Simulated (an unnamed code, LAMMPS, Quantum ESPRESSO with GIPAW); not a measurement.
# Si4Al4H10O19: from melt to NMR spectrum

Aim: build a small model, relax it by DFT, and compute the NMR parameters of every atom, sorted by its surroundings. The system is a hydrous aluminosilicate glass of 37 atoms, Si4Al4H10O19.

**1. Making the glass**

A disordered network takes many picoseconds of dynamics to form, which is cheap only with a classical potential.

4 SiO2, 2 Al2O3 and 5 Li2O are placed at random in a cube, melted at 4000 K and cooled at 10 K/ps under a pair potential with partial charges, then annealed from 600 K and put through a short minimisation. The parameters are a working set for making starting structures, not a validated force field for this composition.

Input file glass.data:

```
glass

37 atoms
4 atom types

0 7.3925 xlo xhi
0 7.3925 ylo yhi
0 7.3925 zlo zhi

Masses

1 28.085 # Si
2 26.982 # Al
3 6.940 # Li
4 15.999 # O

Atoms # charge

1 1 2.4000 5.2244 4.3693 2.9894
2 1 2.4000 0.0965 6.7581 6.5181
3 1 2.4000 2.7511 0.5663 1.9173
4 1 2.4000 5.1192 2.2717 0.1538
5 2 1.8000 1.9854 6.6462 5.7941
6 2 1.8000 0.0223 1.6875 6.1940
7 2 1.8000 1.4568 1.5259 0.9350
8 2 1.8000 6.6316 3.2803 4.0511
9 3 0.6000 2.8875 0.7813 4.6470
10 3 0.6000 1.5592 2.7427 3.3472
11 3 0.6000 5.6394 0.9124 2.5981
12 3 0.6000 4.2771 3.6378 4.8901
13 3 0.6000 6.8983 5.7831 2.7918
14 3 0.6000 5.2187 6.6202 1.3500
15 3 0.6000 0.8077 5.2821 4.3731
16 3 0.6000 6.0211 4.2605 6.6398
17 3 0.6000 0.7748 4.3858 2.8064
18 3 0.6000 4.8931 6.4913 5.1242
19 4 -1.2000 7.0087 2.0370 0.5082
20 4 -1.2000 2.0123 4.6987 1.1213
21 4 -1.2000 2.4580 6.8941 0.1419
22 4 -1.2000 1.6113 4.2092 6.2184
23 4 -1.2000 0.0678 0.4610 2.2627
24 4 -1.2000 3.2420 3.6932 6.6575
[... 10 lines left out ...]
35 4 -1.2000 3.7211 5.3062 7.2144
36 4 -1.2000 3.3503 7.0218 3.3238
37 4 -1.2000 1.3101 6.3076 2.3680
```

Input file in.glass:

```
units metal
atom_style charge
boundary p p p
read_data glass.data
pair_style hybrid/overlay coul/dsf 0.25 8.0 pedone 5.5
pair_coeff * * coul/dsf
pair_coeff 1 1 pedone 0 1 1 20 # Si-Si
pair_coeff 1 2 pedone 0 1 1 20 # Si-Al
pair_coeff 1 3 pedone 0 1 1 20 # Si-Li
pair_coeff 1 4 pedone 0.340554 2.0067 2.1 1 # Si-O
pair_coeff 2 2 pedone 0 1 1 20 # Al-Al
pair_coeff 2 3 pedone 0 1 1 20 # Al-Li
pair_coeff 2 4 pedone 0.361581 1.900442 2.164818 0.9 # Al-O
pair_coeff 3 3 pedone 0 1 1 20 # Li-Li
pair_coeff 3 4 pedone 0.001114 3.429506 2.68136 1 # Li-O
pair_coeff 4 4 pedone 0.042395 1.379316 3.618701 22 # O-O
neigh_modify every 1 delay 0 check yes one 4000
minimize 1e-6 1e-6 300 3000
reset_timestep 0
timestep 0.001
velocity all create 4000 313 mom yes rot yes
thermo_style custom step temp pe press vol density
thermo 5000
fix 1 all nvt temp 4000 4000 0.1
run 20000
unfix 1
timestep 0.002
thermo 15416
dump 1 all custom 37000 quench.dump id type xs ys zs
dump_modify 1 sort id
fix 2 all nvt temp 4000 300 0.1
run 185000
unfix 2
undump 1
thermo 2500
fix 3 all npt temp 600 300 0.1 iso 1.0 1.0 1.0
run 15000
unfix 3
fix 4 all box/relax iso 0.0
minimize 1e-10 1e-8 2000 20000
write_dump all custom final.dump id type xs ys zs modify sort id
```

Command:

```
lmp -in in.glass -log none -nocite
```

Numbers of over 12 decimals in the logs are rounded to 6 here.

Output:

```text
LAMMPS
  orthogonal box = (0 0 0) to (7.3925 7.3925 7.3925)
  37 atoms
   Step          Temp          E_pair         E_mol          TotEng         Press
         0   0             -177.15836      0             -177.15836      319767.65
        61   0             -409.2722       0             -409.2722      -29819.471
61 steps with 37 atoms
Minimization stats:
  Stopping criterion = linesearch alpha is zero
  Energy initial, next-to-last, final =
     -177.158364710663  -409.272200616318  -409.272200616318
   Step          Temp          PotEng         Press          Volume        Density
         0   4000          -409.2722       19392.667      403.99315      2.4400841
      5000   3846.7185     -385.09261      152019.86      403.99315      2.4400841
     10000   4055.8267     -386.48148      62453.413      403.99315      2.4400841
     15000   4475.3617     -390.78668      42744.99       403.99315      2.4400841
     20000   3238.3225     -392.45909      63204.825      403.99315      2.4400841
20000 steps with 37 atoms
   Step          Temp          PotEng         Press          Volume        Density
     20000   3238.3225     -392.45909      63204.825      403.99315      2.4400841
     30832   3461.0639     -387.81824      66336.239      403.99315      2.4400841
     46248   3030.3012     -393.45971      58311.943      403.99315      2.4400841
     61664   3105.871      -394.27608      65570.07       403.99315      2.4400841
     77080   2653.5861     -395.4115       51959.523      403.99315      2.4400841
     92496   2864.667      -398.95912     -11221.073      403.99315      2.4400841
    107912   2629.6861     -399.04807      81580.158      403.99315      2.4400841
    123328   2563.5606     -403.29314      16451.904      403.99315      2.4400841
    138744   1391.4775     -402.41545      32292.811      403.99315      2.4400841
    154160   1150.7461     -404.0275      -4369.5044      403.99315      2.4400841
    169576   1102.008      -406.36569     -2808.1553      403.99315      2.4400841
    184992   911.02085     -407.97174     -5166.443       403.99315      2.4400841
    200408   340.93785     -409.82267     -28243.408      403.99315      2.4400841
    205000   229.56569     -410.36512     -12057.799      403.99315      2.4400841
185000 steps with 37 atoms
   Step          Temp          PotEng         Press          Volume        Density
    205000   229.56569     -410.36512     -12057.799      403.99315      2.4400841
    207500   589.73392     -409.22686     -2617.3428      386.14031      2.5528992
    210000   383.86828     -409.64436     -240.26475      385.37179      2.5579902
    212500   523.44006     -409.60956     -9758.9169      379.05373      2.6006267
    215000   377.10654     -410.32182      20409.489      379.17956      2.5997637
    217500   360.77629     -410.00209      7244.5464      381.95059      2.5809026
    220000   311.25252     -410.81671      12473.739      378.18897      2.6065733
15000 steps with 37 atoms
WARNING: Energy due to 1 extra global DOFs will be included in minimizer energies
   Step          Temp          PotEng         Press          Volume        Density
    220000   311.25252     -410.81671      12473.739      378.18897      2.6065733
    220011   311.25252     -410.82307      10085.103      378.71222      2.6029719
11 steps with 37 atoms
Minimization stats:
  Stopping criterion = linesearch alpha is zero
  Energy initial, next-to-last, final =
     -410.816708770115  -410.823073039622  -410.823073039622
```

After the quench: 10 Li replaced by H on a nearby oxygen, under-bonded ones first and one H each.

**2. DFT relaxation**

NMR parameters follow bond lengths and angles closely, so the start is relaxed by DFT first. Cell and atoms are free. D3 dispersion is added for the weak contacts.

This step: DFT, PBE-D3(BJ), plane waves, PAW, scalar-relativistic, relaxation; PAW set soft_1 (unnamed code).

Input file input.yaml:

```yaml
crystal:
  lattice:
    - [7.2349650724, 0.0, 0.0]
    - [0.0, 7.2349650724, 0.0]
    - [0.0, 0.0, 7.2349650724]
  atoms:
    - { symbol: Si, position: [0.472738, 0.715702, 0.622272] }
    - { symbol: Si, position: [0.209902, 0.792678, 0.94614] }
    - { symbol: Si, position: [0.562401, 0.296712, 0.222796] }
    - { symbol: Si, position: [0.826257, 0.62275, 0.29812] }
    - { symbol: Al, position: [0.572579, 0.337232, 0.773898] }
    - { symbol: Al, position: [0.107876, 0.231884, 0.254197] }
    - { symbol: Al, position: [0.766156, 0.009035, 0.476653] }
    - { symbol: Al, position: [0.145548, 0.357933, 0.871275] }
    - { symbol: H, position: [0.991822, 0.159261, 0.918716] }
    - { symbol: H, position: [0.799855, 0.668765, 0.981576] }
    - { symbol: H, position: [0.274712, 0.626597, 0.391059] }
    - { symbol: H, position: [0.604788, 0.011862, 0.216403] }
    - { symbol: H, position: [0.366604, 0.162642, 0.670688] }
    - { symbol: H, position: [0.084851, 0.417969, 0.633609] }
    - { symbol: H, position: [0.779729, 0.253991, 0.590537] }
    - { symbol: H, position: [0.186061, 0.876825, 0.282301] }
    - { symbol: H, position: [0.954065, 0.902889, 0.950395] }
    - { symbol: H, position: [0.962009, 0.732887, 0.52803] }
    - { symbol: O, position: [0.22411, 0.571193, 0.969593] }
    - { symbol: O, position: [0.598233, 0.570994, 0.71353] }
    - { symbol: O, position: [0.584167, 0.337149, 0.008866] }
    - { symbol: O, position: [0.376904, 0.842908, 0.79538] }
    - { symbol: O, position: [0.676237, 0.116105, 0.265148] }
    - { symbol: O, position: [0.988192, 0.448676, 0.723396] }
    - { symbol: O, position: [0.239482, 0.875455, 0.157834] }
    - { symbol: O, position: [0.6446, 0.4687, 0.34611] }
    - { symbol: O, position: [0.007366, 0.112501, 0.430897] }
    - { symbol: O, position: [0.342639, 0.285729, 0.277432] }
    - { symbol: O, position: [0.559493, 0.869077, 0.496957] }
    - { symbol: O, position: [0.878861, 0.782077, 0.433086] }
    - { symbol: O, position: [0.347279, 0.279404, 0.736572] }
    - { symbol: O, position: [0.023064, 0.857477, 0.843043] }
    - { symbol: O, position: [0.053476, 0.213312, 0.026534] }
    - { symbol: O, position: [0.291804, 0.650335, 0.523316] }
    - { symbol: O, position: [0.988749, 0.471126, 0.300737] }
    - { symbol: O, position: [0.778082, 0.706321, 0.109885] }
    - { symbol: O, position: [0.705021, 0.16541, 0.660679] }
  symmetry: { detect: false }
kpoints:
  mp_grid: { grid: [2, 2, 2] }
scf:
  occupations: { method: fermi_dirac, width: 0.05 }
hamiltonian:
  xc: pbe
  dispersion: d3bj
  pseudopotentials: { kind: paw, paw: { folder: soft_1 } }
output:
  forces: true
  stress: true
relax:
  f_tol: 0.04
  max_steps: 160
  escape_saddle: false
  cell: { stress_tol: 0.4, fix: [] }
```

Command:

```
dft run input.yaml --threads 4 --pin off --max-ram 14336MiB --backend cpu --events-out ev --progress --plain --runs-dir out
```

Output:

```text
Engine: dft, aarch64-unknown-linux-gnu
Pseudopotentials: kind: paw
Pseudopotential: Si, paw, valence charge 4, recommended cutoff 420 eV (normal), soft_1/Si.paw
Pseudopotential: Al, paw, valence charge 3, recommended cutoff 420 eV (normal), soft_1/Al.paw
Pseudopotential: H, paw, valence charge 1, recommended cutoff 420 eV (normal), soft_1/H.paw
Pseudopotential: O, paw, valence charge 6, recommended cutoff 420 eV (normal), soft_1/O.paw
Functional definition: PBE
  parameter kappa = 0.804
  parameter beta = 0.066725
  exchange = pbe_x(kappa = kappa, mu = beta*pi^2/3)
  correlation = pbe_c(beta = beta)
Crystal: 37 atoms, lattice volume = 378.712 Å³
Basis set: ecut = 420 eV, 7441 PW (Γ), exchange–correlation on 100×100×100 points (8 copies of the dense FFT grid, shifted against one another)
Bands: 113, of which v1, the nominal top of the filled ones, is band 76 counted from 1 (75 counted from 0)
Symmetry: 1 space group operations
k-points: 8
Non-local potential: Si, projectors of the file, l = 0: 2, l = 1: 2, l = 2: 1
Non-local potential: Al, projectors of the file, l = 0: 2, l = 1: 2, l = 2: 1
Non-local potential: H, projectors of the file, l = 0: 2, l = 1: 1
Non-local potential: O, projectors of the file, l = 0: 2, l = 1: 2, l = 2: 1
PAW form: soft (Blöchl's): semilocal exchange-correlation on the pseudo side does not see the compensation charge
PAW one-centre angular grid: Si, 110 points (default); XC on 64 Gauss nodes
PAW one-centre angular grid: Al, 110 points (default); XC on 64 Gauss nodes
PAW one-centre angular grid: H, 110 points (default); XC on 64 Gauss nodes
PAW one-centre angular grid: O, 110 points (default); XC on 64 Gauss nodes
Initial density: superposition of atomic densities (chi_scale 0.1, normalization cell, long waves kept (reshape's long-wave potential 0.10 eV rms))
Initial wavefunctions: pseudopotential atomic-orbital guess
Functional: x = pbe(κ = 0.804, μ = 0.219515), c = pbe(β = 0.066725)
SCF iter   1: F=—  HF=-15678.000583 eV  |F-HF|=—  |Δ(HF+E_count)|=         —  Δρ=1.39e-1  dr2=6.95e1  ethr=3.10e-3  ⟨swp⟩=6.0  Hψ=4112  notcnv=0  defer=63
preconditioner: auto → Resta (q_TF=auto, 2.343 Å⁻¹)  ε∞=2.7  [insulator: Δε(μ)=5.702 eV  Ē_g=18.151 eV  σ=0.050 eV  W_gap=1.00  n_scr=80 (ndim 8)  ℏωp=23.5 eV  f_vac=0.025  D(μ)=0.00/eV (n_scr^D=0)  ε∞_Penn≈2.7]
SCF iter   2: F=—  HF=-15658.948199 eV  |F-HF|=—  |Δ(HF+E_count)|=    1.91e1  Δρ=4.95e-2  dr2=4.64e0  ethr=3.10e-3  ⟨swp⟩=3.0  Hψ=2024  notcnv=0  defer=254
SCF iter   3: F=—  HF=-15658.285179 eV  |F-HF|=—  |Δ(HF+E_count)|=   6.63e-1  Δρ=2.41e-2  dr2=1.49e0  ethr=3.05e-3  ⟨swp⟩=2.0  Hψ=1081  notcnv=0  defer=254
SCF iter   4: F=—  HF=-15658.263369 eV  |F-HF|=—  |Δ(HF+E_count)|=   2.18e-2  Δρ=1.03e-2  dr2=3.03e-1  ethr=9.77e-4  ⟨swp⟩=3.0  Hψ=1190  notcnv=0  defer=254
SCF iter   5: F=—  HF=-15658.201990 eV  |F-HF|=—  |Δ(HF+E_count)|=   6.14e-2  Δρ=2.18e-3  dr2=1.36e-2  ethr=2.00e-4  ⟨swp⟩=2.0  Hψ=1545  notcnv=0  defer=255
SCF iter   6: F=—  HF=-15658.214344 eV  |F-HF|=—  |Δ(HF+E_count)|=   1.24e-2  Δρ=1.51e-3  dr2=6.39e-3  ethr=8.96e-6  ⟨swp⟩=2.1  Hψ=1300  notcnv=0  defer=255
SCF iter   7: F=—  HF=-15658.213696 eV  |F-HF|=—  |Δ(HF+E_count)|=   6.48e-4  Δρ=3.85e-4  dr2=4.84e-4  ethr=4.20e-6  ⟨swp⟩=2.0  Hψ=1218  notcnv=0  defer=255
SCF iter   8: F=—  HF=-15658.213855 eV  |F-HF|=—  |Δ(HF+E_count)|=   1.59e-4  Δρ=1.30e-4  dr2=5.03e-5  ethr=3.18e-7  ⟨swp⟩=2.0  Hψ=1176  notcnv=0  defer=255
SCF iter   9: F=—  HF=-15658.213253 eV  |F-HF|=—  |Δ(HF+E_count)|=   6.02e-4  Δρ=7.30e-5  dr2=1.49e-5  ethr=3.31e-8  ⟨swp⟩=2.5  Hψ=1304  notcnv=0  defer=255
SCF iter  10: F=—  HF=-15658.213254 eV  |F-HF|=—  |Δ(HF+E_count)|=   1.21e-6  Δρ=2.07e-5  dr2=1.27e-6  ethr=9.81e-9  ⟨swp⟩=2.0  Hψ=1222  notcnv=0  defer=255
[...]
E_local      = -9665.731579  (includes V_loc(G=0)·N_el)
  E_nonlocal   = 1131.490132
  E_hartree    = 3576.695400
  E_xc         = -1834.289094
  E_vxc        = -2169.160996  (∫ρ·V_xc dr)
  E_paw        = -7038.315653  (= ΣΔE_a)
  E_vpaw       = -872.066605  (= ΣTr[D̂ρ^β])
  E_aug_tail   = 0.006189  (compensation charges beyond the density's cutoff)
  E_ewald      = -5492.080028
  E_disp       = -3.911265  (pairwise vdW)
  E_smearing   = -0.000000  (= −TS)
  E_closure    = 0.000000  (closes the sum)
  Σ components = -15666.194764   (vs F -15666.194764, Δ=0.00e0)
--- Forces (eV/Å), atoms counted from 1 ---
  atom   1  Si    -0.00575365     0.01411105     0.00471264
  atom   2  Si    -0.01712546    -0.00498969     0.00503038
  atom   3  Si    -0.01130458    -0.00370662     0.00356704
  atom   4  Si    -0.00237073     0.00075431     0.00738269
  atom   5  Al     0.00296336    -0.00465725    -0.00451566
  atom   6  Al    -0.01599256     0.00223790     0.01339809
  atom   7  Al     0.00929740     0.01906472     0.00234862
  atom   8  Al     0.01151471    -0.02067374     0.00590358
  atom   9  H     -0.00385321     0.01086990     0.00562216
  atom  10  H     -0.00197970     0.00393459    -0.00872415
  atom  11  H      0.01033853    -0.02970460    -0.00291821
  atom  12  H      0.00752077     0.00017791    -0.00282407
  atom  13  H     -0.00605438    -0.00648361     0.00573882
  atom  14  H     -0.00434108    -0.00912950     0.02590019
[...]
atom  33  O      0.01023817    -0.00388225    -0.00835867
  atom  34  O     -0.00832086     0.03200852     0.00243557
  atom  35  O      0.00654685    -0.01177927    -0.01357680
  atom  36  O      0.00008506    -0.00479159     0.01590922
  atom  37  O     -0.01002916     0.01034958     0.00293127
  max |Σ_I F_I| component: 3.70e-5 eV/Å
--- Stress (GPa, compression-positive) ---
        0.322629      -0.072668       0.021114
       -0.072668       0.159864      -0.135484
        0.021119      -0.135476       0.239826
  P = ⅓ Tr σ = 0.2408 GPa (2.408 kbar)
--- Relaxed structure (18 steps of the walk, 17 accepted, 1 SCFs on fresh bases) ---
  F+E_penalty+E_count = -15666.19476422 eV   max|allowed force component| = 3.201e-2 eV/Å   (the final SCF, on the basis selected at the relaxed cell)
  cell:  # Å, volume = 390.4364 Å³
    - [7.399165, -0.049181, -0.0037628]
    - [-0.049181, 7.226080, -0.161497]
    - [-0.0037628, -0.161497, 7.306329]
  atoms:
    - { symbol: Si, position: [0.457671, 0.750092, 0.625993] }
    - { symbol: Si, position: [0.244377, 0.784718, 0.966741] }
    - { symbol: Si, position: [0.535558, 0.316451, 0.212129] }
    - { symbol: Si, position: [0.823209, 0.598526, 0.282102] }
    - { symbol: Al, position: [0.559609, 0.346318, 0.766606] }
    - { symbol: Al, position: [0.095748, 0.261870, 0.258892] }
    - { symbol: Al, position: [0.764972, 0.032798, 0.457965] }
    - { symbol: Al, position: [0.151161, 0.369470, 0.847958] }
    - { symbol: H, position: [1.039140, 0.080984, 0.976394] }
    - { symbol: H, position: [0.695855, 0.625985, 1.004911] }
    - { symbol: H, position: [0.301035, 0.559160, 0.421897] }
    - { symbol: H, position: [0.529186, 0.00878037, 0.222555] }
    - { symbol: H, position: [0.332600, 0.108699, 0.737275] }
    - { symbol: H, position: [0.017893, 0.496162, 0.587407] }
    - { symbol: H, position: [0.838648, 0.296440, 0.652156] }
    - { symbol: H, position: [0.315199, 0.808681, 0.271432] }
    - { symbol: H, position: [0.933778, 0.805238, 0.991644] }
    - { symbol: H, position: [1.008333, 0.792052, 0.437142] }
    - { symbol: O, position: [0.243364, 0.563509, 0.960531] }
    - { symbol: O, position: [0.557702, 0.576414, 0.709454] }
    - { symbol: O, position: [0.587356, 0.348291, 0.00292834] }
    - { symbol: O, position: [0.357877, 0.873189, 0.796955] }
    - { symbol: O, position: [0.622863, 0.106475, 0.255563] }
    - { symbol: O, position: [0.983989, 0.431891, 0.696519] }
    - { symbol: O, position: [0.341738, 0.871937, 0.156782] }
    - { symbol: O, position: [0.646604, 0.475652, 0.338217] }
    - { symbol: O, position: [-0.019803, 0.110479, 0.390337] }
    - { symbol: O, position: [0.329996, 0.313444, 0.282642] }
    - { symbol: O, position: [0.576163, 0.896059, 0.522675] }
    - { symbol: O, position: [0.876274, 0.778108, 0.428296] }
    - { symbol: O, position: [0.334727, 0.246105, 0.732573] }
    - { symbol: O, position: [0.040758, 0.871693, 0.939987] }
    - { symbol: O, position: [0.064359, 0.216967, 0.011902] }
    - { symbol: O, position: [0.286249, 0.680758, 0.485615] }
    - { symbol: O, position: [1.005002, 0.485076, 0.282121] }
    - { symbol: O, position: [0.772496, 0.700856, 0.089885] }
    - { symbol: O, position: [0.724024, 0.212235, 0.643476] }
[key lines of the parts left out:]
SCF converged after 5 iterations
Free energy (F): -15666.194764 eV
Fermi energy:    4.528102 eV
```

Wall time 1.9 min (4 threads of Arm Neoverse V1, shared host); peak memory 1.2 GiB; 7.2 min of CPU time.

The steps of the relaxation:

```tsv
step	energy less that of the first step (eV)	largest force component (eV/Å)	pressure (GPa)	volume (Å³)
1	0.0000	9.1414	6.74	378.71
2	-3.5726	5.7548	3.01	380.09
3	-5.7374	1.5919	0.44	384.44
4	-6.5797	0.8721	-0.19	386.53
5	-6.9931	2.0047	-1.15	387.98
6	-7.3971	1.1949	-0.86	389.13
7	-7.6297	1.3358	-0.55	387.35
8	-7.7724	0.3794	-0.11	387.89
9	-7.8412	0.1582	-0.03	388.22
10	-7.8754	0.5891	-0.19	388.77
11	-7.9141	0.1200	-0.09	390.13
12	-7.9184	0.3208	-0.04	390.22
13	-7.9230	0.1110	0.02	390.02
14	-7.9260	0.0916	0.06	390.26
15	-7.9239	0.1125	-0.02	390.45
16	-7.9273	0.1096	-0.05	390.60
17	-7.9287	0.1038	0.08	390.15
18	-7.9297	0.0337	0.04	390.44
19*	-7.9815	0.0320	0.24	390.44
```

Relaxation steps marked * repeat the geometry before them on a plane-wave basis chosen anew for their cell, so energy and pressure can jump there. Relaxation step 15 was tried and not accepted.

```tsv
cell as run	before	after	change
a (Å)	7.235	7.399	+2.3 %
b (Å)	7.235	7.228	-0.1 %
c (Å)	7.235	7.308	+1.0 %
α (°)	90.00	92.55	+2.8 %
β (°)	90.00	90.05	+0.1 %
γ (°)	90.00	90.77	+0.9 %
volume (Å³/atom)	10.24	10.55	+3.1 %
```

The atoms that moved most (Å, as changes of fractional coordinates times the final cell):

```tsv
atom	dx	dy	dz	length
H16	0.959	-0.497	-0.069	1.082
H18	0.340	0.440	-0.674	0.874
H10	-0.767	-0.308	0.178	0.846
H14	-0.499	0.576	-0.350	0.839
H9	0.354	-0.577	0.434	0.804
H17	-0.145	-0.711	0.317	0.792
O25	0.757	-0.030	-0.008	0.757
O32	0.130	0.086	0.706	0.723
```

Final coordinates:

```
Si Al H O
1.0
     7.39916   -0.04918   -0.00376
    -0.04918    7.22608   -0.16150
    -0.00376   -0.16150    7.30633
Si Al H O
4 4 10 19
Direct
  0.45767 0.75009 0.62599
  0.24438 0.78472 0.96674
  0.53556 0.31645 0.21213
  0.82321 0.59853 0.28210
  0.55961 0.34632 0.76661
  0.09575 0.26187 0.25889
  0.76497 0.03280 0.45796
  0.15116 0.36947 0.84796
  0.03914 0.08098 0.97639
  0.69586 0.62598 0.00491
  0.30103 0.55916 0.42190
  0.52919 0.00878 0.22256
  0.33260 0.10870 0.73727
  0.01789 0.49616 0.58741
  0.83865 0.29644 0.65216
  0.31520 0.80868 0.27143
  0.93378 0.80524 0.99164
  0.00833 0.79205 0.43714
  0.24336 0.56351 0.96053
  0.55770 0.57641 0.70945
  0.58736 0.34829 0.00293
  0.35788 0.87319 0.79696
  0.62286 0.10648 0.25556
  0.98399 0.43189 0.69652
  0.34174 0.87194 0.15678
  0.64660 0.47565 0.33822
  0.98020 0.11048 0.39034
  0.33000 0.31344 0.28264
  0.57616 0.89606 0.52268
  0.87627 0.77811 0.42830
  0.33473 0.24610 0.73257
  0.04076 0.87169 0.93999
  0.06436 0.21697 0.01190
  0.28625 0.68076 0.48562
  0.00500 0.48508 0.28212
  0.77250 0.70086 0.08989
  0.72402 0.21224 0.64348
```

[end of part 1 of 3]

[Banner, clock, file and message-heading lines were taken out of the pw.x and gipaw.x logs.]

[Logs are printed without paths, hosts, clocks, repeated set-up lines and the standing remarks that a program may print on its own settings, such as how far it seeks lower states.]

[Hosts, paths, dates, database ids (printed as entryN), source tags and the programs' standing remarks are cut or masked in the printed files.]

[Where a shifted k mesh is named, it is that of the shielding runs; field gradients and relaxations by the unnamed code can have run on the unshifted mesh.]

[This study's Quantum ESPRESSO runs used a patched development version (8.0dev).]
